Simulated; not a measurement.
# KMnF3 (cubic perovskite) (Pm-3m): how robust is the cRPA U?

Aim: hold the target of a cRPA run on KMnF3 (cubic perovskite) (Pm-3m) and move one thing at a time.

Method: constrained RPA on LDA, plane waves, PAW.

Most raw output is cut from this account.

The structure was built from a prototype and need not be the compound's stable phase.

## (1) Set-up

The structure is cubic, space group Pm-3m (No. 221). Conventional cell: a = 3.869 Å, b = 3.869 Å, c = 3.869 Å, α = 90.00°, β = 90.00°, γ = 90.00°. Nearest to K lie 12 F at 2.74 Å. Nearest to Mn lie 6 F at 1.93 Å. F has 2 Mn at 1.93 Å and 4 K at 2.74 Å nearest. Farther neighbours and most contacts between anions are not listed.

The structure was relaxed with LDA. The structure type comes from a generator and need not be one that this composition takes. The structure was generated from a model, not taken from a measurement. The runs that relaxed it are not among those shown. The program's search for lower electronic states was switched off, so nothing shows that the state found is the lowest. The default PAW set here is soft_2. Its files were made with PBE.

## (2) Base: Mn d, bands v3 to c2, 4×4×4 mesh, medium accuracy

Constrained RPA screens the interaction with every transition except those inside the target bands, which a later many-body model would treat itself.

input.yaml

```yaml
crystal:
  lattice:
    - [0.0, -3.86870287, 0.0]
    - [0.0, 0.0, 3.86870287]
    - [-3.86870287, 0.0, 0.0]
  atoms:
    - { symbol: K, position: [0.0, 0.0, 0.0] }
    - { symbol: Mn, position: [0.5, 0.5, 0.5] }
    - { symbol: F, position: [0.5, 0.5, 0.0] }
    - { symbol: F, position: [0.5, 0.0, 0.5] }
    - { symbol: F, position: [0.0, 0.5, 0.5] }
kpoints:
  mp_grid: { grid: [6, 6, 6] }
hamiltonian:
  xc: lda
scf:
  occupations: { method: gaussian, width: 0.08 }
  n_extra_bands: 19
  max_iter: 150
  lower_state_search: "off"
output:
  crpa:
    kmesh: [4, 4, 4]
    target_bands: [v3, c2]
    projections: [{ species: Mn, l: d, shell: 3 }]
  local_orbitals:
    kmesh: [8, 8, 8]
    orbitals: [{ species: Mn, l: d, shell: 3 }]
    window: { bands: [v3, c2] }
    seedname: lo
```

Run with:

```sh
> dft run input.yaml --threads 4 --pin off --max-ram 9216MiB --backend cpu --events-out ev --progress --plain --runs-dir out
```

It took 62 s on 4 threads of Arm Neoverse V2, shared host; peak memory 0.55 GiB; 3.9 min of CPU time.

This step gave:

```
U                                                 : 7.005 eV
U prime (inter-orbital)                           : 5.880 eV
J                                                 : 0.5703 eV
bare V                                            : 20.51 eV
bare J                                            : 0.6936 eV
stated bound on U                                 : 0.01682 eV
U over bare V                                     : 0.3415
electrons in the window                           : 5.000
head of the constrained inverse dielectric matrix : 0.3816
least eigenvalue of the projection's overlap      : 0.7347
target functions                                  : 5
bands in the sums                                 : 50
r.m.s. miss of the model bands                    : 3.47e-5 eV
width of the target bands                         : 3.470 eV
weight of the projected orbitals in the window    : 0.8821
```

On the Mn d shell, screening brings the on-site interaction from 20.5 eV down to U = 7.01 eV.

## (3) Changed: 6×6×6 mesh

input.yaml, as its differences from that of step 2:

```diff
@@ -22,9 +22,4 @@
   crpa:
-    kmesh: [4, 4, 4]
+    kmesh: [6, 6, 6]
     target_bands: [v3, c2]
     projections: [{ species: Mn, l: d, shell: 3 }]
-  local_orbitals:
-    kmesh: [8, 8, 8]
-    orbitals: [{ species: Mn, l: d, shell: 3 }]
-    window: { bands: [v3, c2] }
-    seedname: lo
```

The job ended after 6.5 min (4 threads; peak memory 0.73 GiB; 25 min of CPU time).

This step gave:

```
U                                                 : 7.004 eV
U prime (inter-orbital)                           : 5.879 eV
J                                                 : 0.5702 eV
bare V                                            : 20.50 eV
bare J                                            : 0.6935 eV
stated bound on U                                 : 0.01619 eV
U over bare V                                     : 0.3417
electrons in the window                           : 5.000
head of the constrained inverse dielectric matrix : 0.3830
least eigenvalue of the projection's overlap      : 0.7347
target functions                                  : 5
bands in the sums                                 : 50
width of the target bands                         : 3.470 eV
weight of the projected orbitals in the window    : 0.8821
```

On the Mn d shell, screening brings the on-site interaction from 20.5 eV down to U = 7.00 eV.

## (4) Changed: 2×2×2 mesh

input.yaml, as its differences from that of step 3:

```diff
@@ -22,3 +22,3 @@
   crpa:
-    kmesh: [6, 6, 6]
+    kmesh: [2, 2, 2]
     target_bands: [v3, c2]
```

It took 7.6 s on 4 threads; peak memory 0.46 GiB; 26 s of CPU time.

This step gave:

| Property | Result |
| --- | --- |
| U | 7.382 eV |
| U prime (inter-orbital) | 6.238 eV |
| J | 0.5766 eV |
| bare V | 20.77 eV |
| bare J | 0.7005 eV |
| stated bound on U | 0.01188 eV |
| U over bare V | 0.3554 |
| electrons in the window | 5.000 |
| head of the constrained inverse dielectric matrix | 0.3618 |
| least eigenvalue of the projection's overlap | 0.7347 |
| target functions | 5 |
| bands in the sums | 50 |
| width of the target bands | 3.470 eV |
| weight of the projected orbitals in the window | 0.8821 |

On the Mn d shell, screening brings the on-site interaction from 20.8 eV down to U = 7.38 eV.

## (5) Changed: sums over states

input.yaml, as its differences from that of step 4:

```diff
@@ -22,4 +22,7 @@
   crpa:
-    kmesh: [2, 2, 2]
+    kmesh: [4, 4, 4]
     target_bands: [v3, c2]
     projections: [{ species: Mn, l: d, shell: 3 }]
+    accuracy: sum_over_states
+    n_empty_bands: 92
+    ecut_chi: 136
```

Wall time 8.6 s (4 threads); peak memory 0.58 GiB; 31 s of CPU time.

This variant gives U = 7.08 eV against 7.01 eV. It is a finite sum over empty states with no bound on its error and stays out of the table below.

## (6) Changed: smooth pair densities

input.yaml, as its differences from that of step 5:

```diff
@@ -25,4 +25,2 @@
     projections: [{ species: Mn, l: d, shell: 3 }]
-    accuracy: sum_over_states
-    n_empty_bands: 92
-    ecut_chi: 136
+    pair_densities: pseudo
```

Elapsed: 86 s, on 4 threads; peak memory 0.47 GiB.

This step gave:

```yaml
u: 7.053 eV
u_prime_inter_orbital: 5.879 eV
j: 0.5968 eV
bare_v: 20.51 eV
bare_j: 0.6936 eV
stated_bound_on_u: 0.002144 eV
u_over_bare_v: 0.3438
electrons_in_the_window: 5.000
head_of_the_constrained_inverse_dielectric_matrix: 0.3819
least_eigenvalue_of_the_projection_s_overlap: 0.7347
target_functions: 5
bands_in_the_sums: 50
width_of_the_target_bands: 3.470 eV
weight_of_the_projected_orbitals_in_the_window: 0.8821
```

On the Mn d shell, screening brings the on-site interaction from 20.5 eV down to U = 7.05 eV.

## (7) Changed: more bands than orbitals

input.yaml, as its differences from that of step 6:

```diff
@@ -23,4 +23,3 @@
     kmesh: [4, 4, 4]
-    target_bands: [v3, c2]
+    target_bands: [v3, c3]
     projections: [{ species: Mn, l: d, shell: 3 }]
-    pair_densities: pseudo
```

It took 0.08 s on 4 threads; peak memory 0.084 GiB.

The program refused the input before any cycle.

The program's message: “Error: invalid value for `output.crpa.projections`: 5 orbital(s) selected but the target window spans 6 band(s); name one orbital per band of it”

The fault put into this input: more bands than orbitals.

## (8) Changed: potentials

This step: constrained RPA on LDA, plane waves, norm-conserving pseudopotentials.

input.yaml, as its differences from that of step 7:

```diff
@@ -15,2 +15,3 @@
   xc: lda
+  pseudopotentials: { kind: nc }
 scf:
@@ -23,3 +24,3 @@
     kmesh: [4, 4, 4]
-    target_bands: [v3, c3]
+    target_bands: [v3, c2]
     projections: [{ species: Mn, l: d, shell: 3 }]
```

It took 4 min on 4 threads; peak memory 1.2 GiB.

This step gave:

```yaml
u: 7.073 eV
u_prime_inter_orbital: 5.949 eV
j: 0.5676 eV
bare_v: 20.54 eV
bare_j: 0.6931 eV
stated_bound_on_u: 0.01619 eV
u_over_bare_v: 0.3445
electrons_in_the_window: 5.000
head_of_the_constrained_inverse_dielectric_matrix: 0.3859
least_eigenvalue_of_the_projection_s_overlap: 0.7624
target_functions: 5
bands_in_the_sums: 50
width_of_the_target_bands: 3.357 eV
weight_of_the_projected_orbitals_in_the_window: 0.8925
```

On the Mn d shell, screening brings the on-site interaction from 20.5 eV down to U = 7.07 eV.

## (9) Changed: volume -3 %

This step: constrained RPA on LDA, plane waves, PAW.

The cell differs from the one that the last finished run ended in (a 3.869 → 3.830 Å, b 3.869 → 3.830 Å, c 3.869 → 3.830 Å).

input.yaml, as its differences from that of step 8:

```diff
@@ -2,5 +2,5 @@
   lattice:
-    - [0.0, -3.86870287, 0.0]
-    - [0.0, 0.0, 3.86870287]
-    - [-3.86870287, 0.0, 0.0]
+    - [0.0, -3.8296223913, 0.0]
+    - [0.0, 0.0, 3.8296223913]
+    - [-3.8296223913, 0.0, 0.0]
   atoms:
@@ -15,3 +15,2 @@
   xc: lda
-  pseudopotentials: { kind: nc }
 scf:
@@ -26 +25,6 @@
     projections: [{ species: Mn, l: d, shell: 3 }]
+  local_orbitals:
+    kmesh: [8, 8, 8]
+    orbitals: [{ species: Mn, l: d, shell: 3 }]
+    window: { bands: [v3, c2] }
+    seedname: lo
```

Wall time 60 s (4 threads); peak memory 0.54 GiB; 3.8 min of CPU time.

Numbers from this step:

```yaml
u: 6.980 eV
u_prime_inter_orbital: 5.856 eV
j: 0.5691 eV
bare_v: 20.50 eV
bare_j: 0.6923 eV
stated_bound_on_u: 0.01654 eV
u_over_bare_v: 0.3405
electrons_in_the_window: 5.000
head_of_the_constrained_inverse_dielectric_matrix: 0.3773
least_eigenvalue_of_the_projection_s_overlap: 0.7296
target_functions: 5
bands_in_the_sums: 50
r_m_s_miss_of_the_model_bands: 3.16e-5 eV
width_of_the_target_bands: 3.669 eV
weight_of_the_projected_orbitals_in_the_window: 0.8784
```

On the Mn d shell, screening brings the on-site interaction from 20.5 eV down to U = 6.98 eV.

## (10) Side by side

Times are wall times on 4 threads of Arm Neoverse V2, shared host, good to a factor of about two.

| run | bare V (eV) | U (eV) | J (eV) | bound on U (eV) | width (eV) | time |
| --- | --- | --- | --- | --- | --- | --- |
| target window | 20.51 | 7.005 | 0.570 | 0.0168 | 3.47 | 62 s |
| 6×6×6 mesh | 20.50 | 7.004 | 0.570 | 0.0162 | 3.47 | 6.5 min |
| 2×2×2 mesh | 20.77 | 7.382 | 0.577 | 0.0119 | 3.47 | 7.6 s |
| smooth pair densities | 20.51 | 7.053 | 0.597 | 0.0021 | 3.47 | 86 s |
| potentials | 20.54 | 7.073 | 0.568 | 0.0162 | 3.36 | 4 min |
| volume -3 % | 20.50 | 6.980 | 0.569 | 0.0165 | 3.67 | 60 s |

## (11) Results

```yaml
target_window: U 7.01 eV, J 0.57 eV
6x6x6_mesh: U 7.00 eV, J 0.57 eV
2x2x2_mesh: U 7.38 eV, J 0.58 eV
smooth_pair_densities: U 7.05 eV, J 0.60 eV
potentials: U 7.07 eV, J 0.57 eV
volume_minus_3: U 6.98 eV, J 0.57 eV
```

6×6×6 mesh moves U by −0.001 eV (within the solver's bounds, for the mean over orbitals) at 6.3 times the time. 2×2×2 mesh moves U by +0.38 eV at 0.12 times the time. Smooth pair densities moves U by +0.05 eV. Potentials moves U by +0.07 eV at 3.8 times the time. Volume -3 % moves U by −0.03 eV (within the solver's bounds, for the mean over orbitals). The printed bound covers the solver alone, not the mesh. The parent state is non-magnetic and the interaction static (zero frequency); U depends on the window and the orbitals, so it belongs to this model alone.

[Paths, hosts, dates, memory and timing lines, banners, echoed tables and standing remarks are left out of the program output.]

[Logs are printed without paths, hosts, clocks, repeated set-up lines and the standing remarks that a program may print on its own settings, such as how far it seeks lower states.]

[Runs of the session that timed out or met a known fault of the program may be left out.]

[Hosts, paths, dates, database ids (printed as entryN), source tags and the programs' standing remarks are cut or masked in the printed files.]
